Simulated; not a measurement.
**Au(110) / 4.5 Å vacuum / Au(110): how long must the leads be?**

A convergence test of lead length for Au(110) / 4.5 Å vacuum / Au(110).

Calculated with an electronic-structure code; plane-wave DFT, PBE, PAW files; density and current solved under bias between two reservoirs (Landauer), atoms on ideal sites.

### Step 1. The structure

The cell holds 24 atoms: 24 Au. Its edges and angles: a = 2.884 Å, b = 4.078 Å, c = 50.221 Å, α = 90.0°, β = 90.0°, γ = 90.0°. It derives from Au. Regions: left lead, 12 atoms (12 Au); right lead, 12 atoms (12 Au). Vacuum lies along c.

### Step 2. Leads of 15.9 Å

The density is solved on a 7×5 mesh with one point along the slab's normal, since vacuum closes the cell; the transmission takes a finer 14×10 mesh, because tunnelling weighs small parts of the zone. The current is taken at 300 K, and the energy step of 0.036 eV resolves that Fermi function; the density is filled with the wider smearing of 0.1 eV, which the coarser mesh needs. The outer part of each lead acts as a reservoir. Here each lead spans 15.9 Å between its outer planes; longer leads screen the junction better and cost more bands and plane waves.

File input.yaml:

```yaml
crystal:
  lattice:
    - [2.8837582304, 0.0, 0.0]
    - [0.0, 4.07825, 0.0]
    - [0.0, 0.0, 50.2213405341]
  atoms:
    - { symbol: Au, position: [0.0, 0.0, 0.1393829779] }
    - { symbol: Au, position: [0.5, 0.5, 0.1680934644] }
    - { symbol: Au, position: [0.0, 0.0, 0.1968039508] }
    - { symbol: Au, position: [0.5, 0.5, 0.2255144372] }
    - { symbol: Au, position: [0.0, 0.0, 0.2542249236] }
    - { symbol: Au, position: [0.5, 0.5, 0.28293541] }
    - { symbol: Au, position: [0.0, 0.0, 0.3116458964] }
    - { symbol: Au, position: [0.5, 0.5, 0.3403563829] }
    - { symbol: Au, position: [0.0, 0.0, 0.3690668693] }
    - { symbol: Au, position: [0.5, 0.5, 0.3977773557] }
    - { symbol: Au, position: [0.0, 0.0, 0.4264878421] }
    - { symbol: Au, position: [0.5, 0.5, 0.4551983285] }
    - { symbol: Au, position: [0.5, 0.5, 0.5448016715] }
    - { symbol: Au, position: [0.0, 0.0, 0.5735121579] }
    - { symbol: Au, position: [0.5, 0.5, 0.6022226443] }
    - { symbol: Au, position: [0.0, 0.0, 0.6309331307] }
    - { symbol: Au, position: [0.5, 0.5, 0.6596436171] }
    - { symbol: Au, position: [0.0, 0.0, 0.6883541036] }
    - { symbol: Au, position: [0.5, 0.5, 0.71706459] }
    - { symbol: Au, position: [0.0, 0.0, 0.7457750764] }
    - { symbol: Au, position: [0.5, 0.5, 0.7744855628] }
    - { symbol: Au, position: [0.0, 0.0, 0.8031960492] }
    - { symbol: Au, position: [0.5, 0.5, 0.8319065356] }
    - { symbol: Au, position: [0.0, 0.0, 0.8606170221] }
kpoints:
  mp_grid: { grid: [7, 5, 1] }
hamiltonian:
  xc: pbe
scf:
  occupations: { method: fermi_dirac, width: 0.1 }
  max_iter: 80
output:
  current_voltage:
    leads: [[5, 7], [17, 19]]
    bias: [0.5]
    kmesh: [14, 10]
    de: 0.036
    electrode_ends: [11, 12]
  write_potential: true
  write_density: true
  volumetric_format: npy
```

Launch:

```
> dft run input.yaml --threads 4 --pin off --max-ram 15360MiB --backend cpu --events-out ev --progress --plain --runs-dir out
```

Numbers of over 12 decimals in the logs are rounded to 6 here.

Output:

```text
Engine: dft, aarch64-unknown-linux-gnu
Pseudopotentials: kind: paw
Pseudopotential: Au, paw, valence charge 19, recommended cutoff 420 eV (normal), Au.paw
Functional definition: PBE
  parameter kappa = 0.804
  parameter beta = 0.066725
  exchange = pbe_x(kappa = kappa, mu = beta*pi^2/3)
  correlation = pbe_c(beta = beta)
Crystal: 24 atoms, lattice volume = 590.637 Å³
Basis set: ecut = 420 eV, 11555 PW (Γ)
Bands: 274, of which v1, the nominal top of the filled ones, is band 228 counted from 1 (227 counted from 0)
Symmetry: 8 space group operations
Space group: Pmmm (ITA 47), of the structure as read, at distance tolerance 8.4e-5 Å
k-points: 12 of 35
Non-local potential: Au, projectors of the file, l = 0: 3, l = 1: 2, l = 2: 2, l = 3: 1
PAW form: soft (Blöchl's): semilocal exchange-correlation on the pseudo side does not see the compensation charge
PAW one-centre angular grid: Au, 590 points (default); XC on 64 Gauss nodes
Initial density: superposition of atomic densities (neutral atoms: chi_scale 0, normalization atom), corrected by the library's trained network
Initial wavefunctions: pseudopotential atomic-orbital guess
Functional: x = pbe(κ = 0.804, μ = 0.219515), c = pbe(β = 0.066725)
SCF iter   1: F=—  HF=-315580.995292 eV  |F-HF|=—  |Δ(HF+E_count)|=         —  Δρ=4.12e-3  dr2=4.46e0  ethr=1.77e-3  ⟨swp⟩=6.2  Hψ=12328  notcnv=0  defer=228
preconditioner: auto → LDOS  [metal: Δε(μ)=0.044 eV  Ē_g=9.723 eV  σ=0.100 eV  W_gap=0.11  n_scr=152 (ndim 8)  ℏωp=24.8 eV  f_vac=0.278  D(μ)=6.70/eV (n_scr^D=22)  β→1.0]
SCF iter   2: F=—  HF=-315580.864756 eV  |F-HF|=—  |Δ(HF+E_count)|=   1.31e-1  Δρ=1.55e-3  dr2=4.10e-2  ethr=9.79e-4  ⟨swp⟩=1.4  Hψ=3809  notcnv=0  defer=317
SCF iter   3: F=—  HF=-315580.864817 eV  |F-HF|=—  |Δ(HF+E_count)|=   6.13e-5  Δρ=7.74e-4  dr2=1.11e-2  ethr=9.00e-6  ⟨swp⟩=2.3  Hψ=4894  notcnv=0  defer=317
SCF iter   4: F=—  HF=-315580.863057 eV  |F-HF|=—  |Δ(HF+E_count)|=   1.76e-3  Δρ=2.69e-4  dr2=1.01e-3  ethr=2.44e-6  ⟨swp⟩=2.8  Hψ=4873  notcnv=0  defer=317
SCF iter   5: F=—  HF=-315580.862842 eV  |F-HF|=—  |Δ(HF+E_count)|=   2.15e-4  Δρ=7.08e-5  dr2=4.86e-5  ethr=2.22e-7  ⟨swp⟩=2.8  Hψ=5397  notcnv=0  defer=317
SCF iter   6: F=—  HF=-315580.862956 eV  |F-HF|=—  |Δ(HF+E_count)|=   1.15e-4  Δρ=2.53e-5  dr2=8.30e-6  ethr=1.06e-8  ⟨swp⟩=2.6  Hψ=5684  notcnv=0  defer=315
SCF iter   7: F=—  HF=-315580.862955 eV  |F-HF|=—  |Δ(HF+E_count)|=   1.48e-6  Δρ=7.69e-6  dr2=5.85e-7  ethr=1.82e-9  ⟨swp⟩=2.1  Hψ=4547  notcnv=0  defer=315
SCF iter   8: F=-315580.862955 eV  HF=-315580.862955 eV  |F-HF|=4.20e-8  |Δ(HF+E_count)|=   1.86e-7  Δρ=2.45e-6  dr2=8.59e-8  ethr=2.19e-11  ⟨swp⟩=15.3  Hψ=15942  notcnv=0
SCF 1 converged in 8 iterations: F = -315580.862955 eV  dr2 = 8.59e-8
  greatest PAW one-centre occupation: 1.000 electrons in one spin orbital (limit 2), on the Au atom at site 22 (counted from 0), in its partial waves of l = 0
bias +0 V, iteration  1: dr2 1.14e-1 eV, mean Fermi level 12.7272 eV
bias +0 V, iteration  2: dr2 1.33e-2 eV, mean Fermi level 12.7253 eV
bias +0 V, iteration  3: dr2 7.16e-4 eV, mean Fermi level 12.7272 eV
bias +0 V, iteration  4: dr2 1.76e-5 eV, mean Fermi level 12.7267 eV
bias +0 V, iteration  5: dr2 1.43e-6 eV, mean Fermi level 12.7267 eV
bias +0 V, iteration  6: dr2 1.21e-7 eV, mean Fermi level 12.7266 eV
bias +0 V, iteration  7: dr2 2.42e-8 eV, mean Fermi level 12.7266 eV
bias +0.5 V, iteration  1: dr2 2.84e1 eV, mean Fermi level 12.7192 eV
bias +0.5 V, iteration  2: dr2 3.10e0 eV, mean Fermi level 12.7282 eV
bias +0.5 V, iteration  3: dr2 2.32e-2 eV, mean Fermi level 12.7278 eV
bias +0.5 V, iteration  4: dr2 2.98e-4 eV, mean Fermi level 12.7277 eV
bias +0.5 V, iteration  5: dr2 2.00e-5 eV, mean Fermi level 12.7276 eV
bias +0.5 V, iteration  6: dr2 1.50e-5 eV, mean Fermi level 12.7278 eV
bias +0.5 V, iteration  7: dr2 1.13e-6 eV, mean Fermi level 12.7277 eV
bias +0.5 V, iteration  8: dr2 6.04e-8 eV, mean Fermi level 12.7277 eV
transmission: 124 of 1200 steps passed
transmission: 241 of 1200 steps passed
[...]
transmission: 1200 of 1200 steps passed
WARN: The output density's exchange-correlation potential varies sharply where the density is thin. Do not read a vacuum level from v_tot or v_xc, or from such a field of the output density. On a cell that repeats whose density bears no net charge and no dipole along the vacuum's axis use v_es (v_loc + v_h of the components); under efield.dipole_correction with no amplitude use v_es + v_field, which holds any externa [...]
SCF converged after 8 iterations
Free energy (F): -315580.862955 eV
Harris-Foulkes:  -315580.862955 eV  (|F-HF|=4.20e-8)
Internal energy: -315580.635134 eV  (E = F + TS)
E sigma→0 (E₀):  -315580.749044 eV
Entropy (-TS):   -0.227821 eV (-9.493 meV/atom)
Fermi energy:    12.721545 eV
--- Per-component energies (eV) ---
  E_band       = -8506.356900
  E_kinetic    = 14521.496151
  E_local      = -726366.084347  (includes V_loc(G=0)·N_el)
  E_nonlocal   = 1784.613035
  E_hartree    = 358419.286632
  E_xc         = -5470.462034
  E_vxc        = -6602.864901  (∫ρ·V_xc dr)
  E_paw        = -232964.246358  (= ΣΔE_a)
  E_vpaw       = -8682.044961  (= ΣTr[D̂ρ^β])
  E_aug_tail   = 0.035581  (compensation charges beyond the density's cutoff)
  E_ewald      = 274494.726206
  E_smearing   = -0.227821  (= −TS)
  E_closure    = -0.000000  (closes the sum)
  Σ components = -315580.862955   (vs F -315580.862955, Δ=0.00e0)
--- Band table (eV; the first three rows and the last of 12) ---
  k-point 0: bands = [... 224 lower, 11.1230, 11.1232, 11.3277, 11.5073, 12.2230, 12.4352, 13.3434, 13.5874, ... 42 higher]
  k-point 1: bands = [... 224 lower, 11.0016, 11.0026, 11.2913, 11.4526, 12.0307, 12.0395, 12.2733, 12.4911, ... 42 higher]
  k-point 2: bands = [... 224 lower, 10.8676, 10.8763, 10.9547, 10.9547, 10.9577, 10.9582, 11.2229, 11.2780, ... 42 higher]
  k-point 11: bands = [... 224 lower, 13.8707, 13.8907, 13.8926, 13.9242, 14.6993, 14.7636, 14.7858, 14.8169, ... 42 higher]
--- Current–voltage curve ---
  leads      : [5, 7] from 7.00 to 22.86 and [17, 19] from 27.36 to 43.22 Å, reservoirs outside 16.86 and 33.36
  electrodes : end at 22.86 and 27.36 Å
  density    : 294 bands, filled at a thermal energy of 1.000e-1 eV; current at 300 K
  bias (V)   current (A)   every other point   every other energy   edges, levels   drop (V)   electrons moved   misfit (meV)   iterations
        +0      0.0000e0            0.0000e0             0.0000e0        0.0000e0     +0.000            0.00e0          453.7   7
      +0.5     4.3327e-6           4.2783e-6            4.3300e-6      4.3062e-10     +0.464           1.25e-2          457.8   8
  At 0 V the conductance is 9.4130e-6 S, 8.0038e13 S/m².
```

Run time: 9.9 min. Hardware: 4 threads of Arm Neoverse V1, shared host; peak memory 4.8 GiB.

The run finished; it serves as a test, and its numbers are not taken as the result.

### Step 3. Leads of 23.1 Å

Here each lead spans 23.1 Å between its outer planes; longer leads screen the junction better and cost more bands and plane waves.

System of this step: Au(110) / 4.5 Å vacuum / Au(110). The cell holds 34 atoms: 34 Au. Cell: a = 2.884 Å, b = 4.078 Å, c = 64.640 Å, α = 90.0°, β = 90.0°, γ = 90.0°. It derives from Au. Regions: left lead, 17 atoms (17 Au); right lead, 17 atoms (17 Au). Vacuum lies along c.

File input.yaml:

```yaml
crystal:
  lattice:
    - [2.8837582304, 0.0, 0.0]
    - [0.0, 4.07825, 0.0]
    - [0.0, 0.0, 64.640131686]
  atoms:
    - { symbol: Au, position: [0.0, 0.0, 0.1082918586] }
    - { symbol: Au, position: [0.5, 0.5, 0.1305981113] }
    - { symbol: Au, position: [0.0, 0.0, 0.1529043641] }
    - { symbol: Au, position: [0.5, 0.5, 0.1752106168] }
    - { symbol: Au, position: [0.0, 0.0, 0.1975168696] }
    - { symbol: Au, position: [0.5, 0.5, 0.2198231223] }
    - { symbol: Au, position: [0.0, 0.0, 0.2421293751] }
    - { symbol: Au, position: [0.5, 0.5, 0.2644356278] }
    - { symbol: Au, position: [0.0, 0.0, 0.2867418806] }
    - { symbol: Au, position: [0.5, 0.5, 0.3090481333] }
    - { symbol: Au, position: [0.0, 0.0, 0.3313543861] }
    - { symbol: Au, position: [0.5, 0.5, 0.3536606388] }
    - { symbol: Au, position: [0.0, 0.0, 0.3759668916] }
    - { symbol: Au, position: [0.5, 0.5, 0.3982731443] }
    - { symbol: Au, position: [0.0, 0.0, 0.4205793971] }
    - { symbol: Au, position: [0.5, 0.5, 0.4428856498] }
    - { symbol: Au, position: [0.0, 0.0, 0.4651919026] }
    - { symbol: Au, position: [0.0, 0.0, 0.5348080974] }
    - { symbol: Au, position: [0.5, 0.5, 0.5571143502] }
    - { symbol: Au, position: [0.0, 0.0, 0.5794206029] }
    - { symbol: Au, position: [0.5, 0.5, 0.6017268557] }
    - { symbol: Au, position: [0.0, 0.0, 0.6240331084] }
    - { symbol: Au, position: [0.5, 0.5, 0.6463393612] }
    - { symbol: Au, position: [0.0, 0.0, 0.6686456139] }
    - { symbol: Au, position: [0.5, 0.5, 0.6909518667] }
    - { symbol: Au, position: [0.0, 0.0, 0.7132581194] }
    - { symbol: Au, position: [0.5, 0.5, 0.7355643722] }
    - { symbol: Au, position: [0.0, 0.0, 0.7578706249] }
    - { symbol: Au, position: [0.5, 0.5, 0.7801768777] }
    - { symbol: Au, position: [0.0, 0.0, 0.8024831304] }
    - { symbol: Au, position: [0.5, 0.5, 0.8247893832] }
    - { symbol: Au, position: [0.0, 0.0, 0.8470956359] }
    - { symbol: Au, position: [0.5, 0.5, 0.8694018887] }
    - { symbol: Au, position: [0.0, 0.0, 0.8917081414] }
kpoints:
  mp_grid: { grid: [7, 5, 1] }
hamiltonian:
  xc: pbe
scf:
  occupations: { method: fermi_dirac, width: 0.1 }
  max_iter: 80
output:
  current_voltage:
    leads: [[7, 9], [24, 26]]
    bias: [0.5]
    kmesh: [14, 10]
    de: 0.036
    electrode_ends: [16, 17]
  write_potential: true
  write_density: true
  volumetric_format: npy
```

Output:

```text
[...]
Crystal: 34 atoms, lattice volume = 760.212 Å³
Basis set: ecut = 420 eV, 14873 PW (Γ)
Bands: 388, of which v1, the nominal top of the filled ones, is band 323 counted from 1 (322 counted from 0)
Symmetry: 8 space group operations
[...]
k-points: 12 of 35
[...]
SCF iter   1: F=—  HF=-447074.164908 eV  |F-HF|=—  |Δ(HF+E_count)|=         —  Δρ=4.09e-3  dr2=9.09e0  ethr=1.77e-3  ⟨swp⟩=6.0  Hψ=17254  notcnv=0  defer=357
[...]
SCF iter   8: F=-447073.992623 eV  HF=-447073.992623 eV  |F-HF|=1.75e-10  |Δ(HF+E_count)|=   1.57e-8  Δρ=1.20e-6  dr2=1.83e-8  ethr=1.55e-11  ⟨swp⟩=4.1  Hψ=11564  notcnv=0
SCF 1 converged in 8 iterations: F = -447073.992623 eV  dr2 = 1.83e-8
[...]
bias +0 V, iteration  1: dr2 1.68e-1 eV, mean Fermi level 14.5303 eV
bias +0 V, iteration  2: dr2 1.23e-2 eV, mean Fermi level 14.5282 eV
bias +0 V, iteration  3: dr2 4.70e-4 eV, mean Fermi level 14.5310 eV
bias +0 V, iteration  4: dr2 1.02e-5 eV, mean Fermi level 14.5310 eV
bias +0 V, iteration  5: dr2 1.44e-6 eV, mean Fermi level 14.5311 eV
bias +0 V, iteration  6: dr2 8.10e-8 eV, mean Fermi level 14.5312 eV
bias +0.5 V, iteration  1: dr2 5.81e1 eV, mean Fermi level 14.5310 eV
bias +0.5 V, iteration  2: dr2 4.96e0 eV, mean Fermi level 14.5267 eV
bias +0.5 V, iteration  3: dr2 2.98e-1 eV, mean Fermi level 14.5322 eV
bias +0.5 V, iteration  4: dr2 5.29e-3 eV, mean Fermi level 14.5316 eV
bias +0.5 V, iteration  5: dr2 7.25e-5 eV, mean Fermi level 14.5316 eV
bias +0.5 V, iteration  6: dr2 3.35e-5 eV, mean Fermi level 14.5315 eV
bias +0.5 V, iteration  7: dr2 1.25e-6 eV, mean Fermi level 14.5316 eV
bias +0.5 V, iteration  8: dr2 2.73e-7 eV, mean Fermi level 14.5316 eV
bias +0.5 V, iteration  9: dr2 3.19e-8 eV, mean Fermi level 14.5316 eV
transmission: 154 of 1536 steps passed
transmission: 308 of 1536 steps passed
[...]
transmission: 1728 of 1728 steps passed
[...]
SCF converged after 8 iterations
Free energy (F): -447073.992623 eV
[...]
Internal energy: -447073.715530 eV  (E = F + TS)
E sigma→0 (E₀):  -447073.854076 eV
Entropy (-TS):   -0.277093 eV (-8.150 meV/atom)
Fermi energy:    14.513907 eV
[...]
--- Band table (eV; the first three rows and the last of 12) ---
  k-point 0: bands = [... 319 lower, 12.9337, 13.0835, 13.2161, 13.7260, 13.8765, 14.4663, 14.6308, 15.3285, ... 61 higher]
  k-point 1: bands = [... 319 lower, 12.8169, 13.0111, 13.1271, 13.5941, 13.6130, 13.7394, 13.8773, 14.2796, ... 61 higher]
  k-point 2: bands = [... 319 lower, 12.6806, 12.7432, 12.7628, 12.7705, 12.7705, 12.7723, 12.7728, 12.8261, ... 61 higher]
  k-point 11: bands = [... 319 lower, 15.4461, 15.8863, 15.9002, 16.0120, 16.0440, 16.5497, 16.5686, 16.6067, ... 61 higher]
--- Current–voltage curve ---
[...]
electrodes : end at 30.07 and 34.57 Å
  density    : 405 bands, filled at a thermal energy of 1.000e-1 eV; current at 300 K
[...]
At 0 V the conductance is 9.1039e-6 S, 7.7409e13 S/m².
```

It took 16 min on 4 threads; peak memory 8.1 GiB; 61 min of CPU time.

Numbers from this step:

| Property | Result |
| --- | --- |
| free energy | -447073.9926 eV |
| energy at zero smearing | -447073.8541 eV |
| Fermi energy | 14.51 eV |
| conductance at 0 V | 7.74e13 S/m² |
| conductance at 0 V per cell | 0.1175 G₀ |
| current at 0.5 V | 4.48e-6 A |
| voltage drop at 0.5 V | 0.4627 V |
| cell area | 11.76 Å² |
| I/V at the lowest positive bias, per cell | 0.1156 G₀ |

Cell area 11.761 Å². The current through one cell, I by bias:

| bias (V) | current through one cell, I (μA) |
| --- | --- |
| 0.000 | 0 |
| 0.500 | 4.48 |

Curves for up to five of the biases; the window between the two Fermi levels is ±V/2. Table of transmission per spin, zone mean by energy, zero at the mean Fermi level; read off at these points:

| energy (eV) | 0 V | 0.5 V |
| --- | --- | --- |
| -0.540 | - | 0.101 |
| -0.504 | - | 0.0918 |
| -0.468 | - | 0.0987 |
| -0.432 | - | 0.103 |
| -0.396 | - | 0.104 |
| -0.360 | - | 0.102 |
| -0.324 | - | 0.106 |
| -0.288 | 0.0811 | 0.118 |
| -0.252 | 0.104 | 0.109 |
| -0.216 | 0.110 | 0.109 |
| -0.180 | 0.108 | 0.113 |
| -0.144 | 0.103 | 0.115 |
| -0.108 | 0.113 | 0.117 |
| -0.072 | 0.116 | 0.118 |
| -0.036 | 0.122 | 0.111 |
| 0.000 | 0.111 | 0.117 |
| 0.036 | 0.118 | 0.120 |
| 0.072 | 0.123 | 0.122 |
| 0.108 | 0.118 | 0.119 |
| 0.144 | 0.123 | 0.122 |
| 0.180 | 0.126 | 0.127 |
| 0.216 | 0.127 | 0.110 |
| 0.252 | 0.123 | 0.124 |
| 0.288 | 0.129 | 0.128 |
| 0.324 | - | 0.123 |
| 0.360 | - | 0.129 |
| 0.396 | - | 0.133 |
| 0.432 | - | 0.136 |
| 0.468 | - | 0.142 |
| 0.504 | - | 0.137 |
| 0.540 | - | 0.140 |

Table of open channels of the leads at 0 V, zone mean by energy, zero at the Fermi level:

| energy (eV) | channels left | channels right |
| --- | --- | --- |
| -0.288 | 1.29 | 1.29 |
| -0.252 | 1.36 | 1.36 |
| -0.216 | 1.36 | 1.36 |
| -0.180 | 1.39 | 1.39 |
| -0.144 | 1.39 | 1.39 |
| -0.108 | 1.42 | 1.42 |
| -0.072 | 1.42 | 1.42 |
| -0.036 | 1.42 | 1.42 |
| 0.000 | 1.45 | 1.45 |
| 0.036 | 1.42 | 1.42 |
| 0.072 | 1.42 | 1.42 |
| 0.108 | 1.42 | 1.42 |
| 0.144 | 1.42 | 1.42 |
| 0.180 | 1.44 | 1.44 |
| 0.216 | 1.42 | 1.42 |
| 0.252 | 1.44 | 1.44 |
| 0.288 | 1.44 | 1.44 |

Table of Hartree potential energy less that at 0 V, planar mean, 0.5 V by z:

| z (Å) | Hartree potential energy less that at 0 V, planar mean, 0.5 V (eV) |
| --- | --- |
| 0.0 | -0.00531 |
| 2.5 | 0.105 |
| 5.0 | 0.213 |
| 7.5 | 0.247 |
| 10.0 | 0.246 |
| 12.5 | 0.243 |
| 15.0 | 0.238 |
| 17.5 | 0.235 |
| 20.0 | 0.234 |
| 22.5 | 0.233 |
| 25.0 | 0.232 |
| 27.5 | 0.231 |
| 30.0 | 0.228 |
| 32.5 | -0.0318 |
| 35.0 | -0.218 |
| 37.5 | -0.227 |
| 40.0 | -0.230 |
| 42.5 | -0.229 |
| 45.0 | -0.232 |
| 47.5 | -0.236 |
| 50.0 | -0.240 |
| 52.5 | -0.244 |
| 55.0 | -0.245 |
| 57.5 | -0.245 |
| 60.0 | -0.207 |
| 62.5 | -0.100 |

The biased cycles converged, and the potential of a lead differs from one period to the next by at most 92 meV, more than the few hundredths of an eV wanted.

(Continued in part 2 of 2.)

[Logs are printed without paths, hosts, clocks, repeated set-up lines and the standing remarks that a program may print on its own settings, such as how far it seeks lower states.]

[Hosts, paths, dates, database ids (printed as entryN), source tags and the programs' standing remarks are cut or masked in the printed files.]
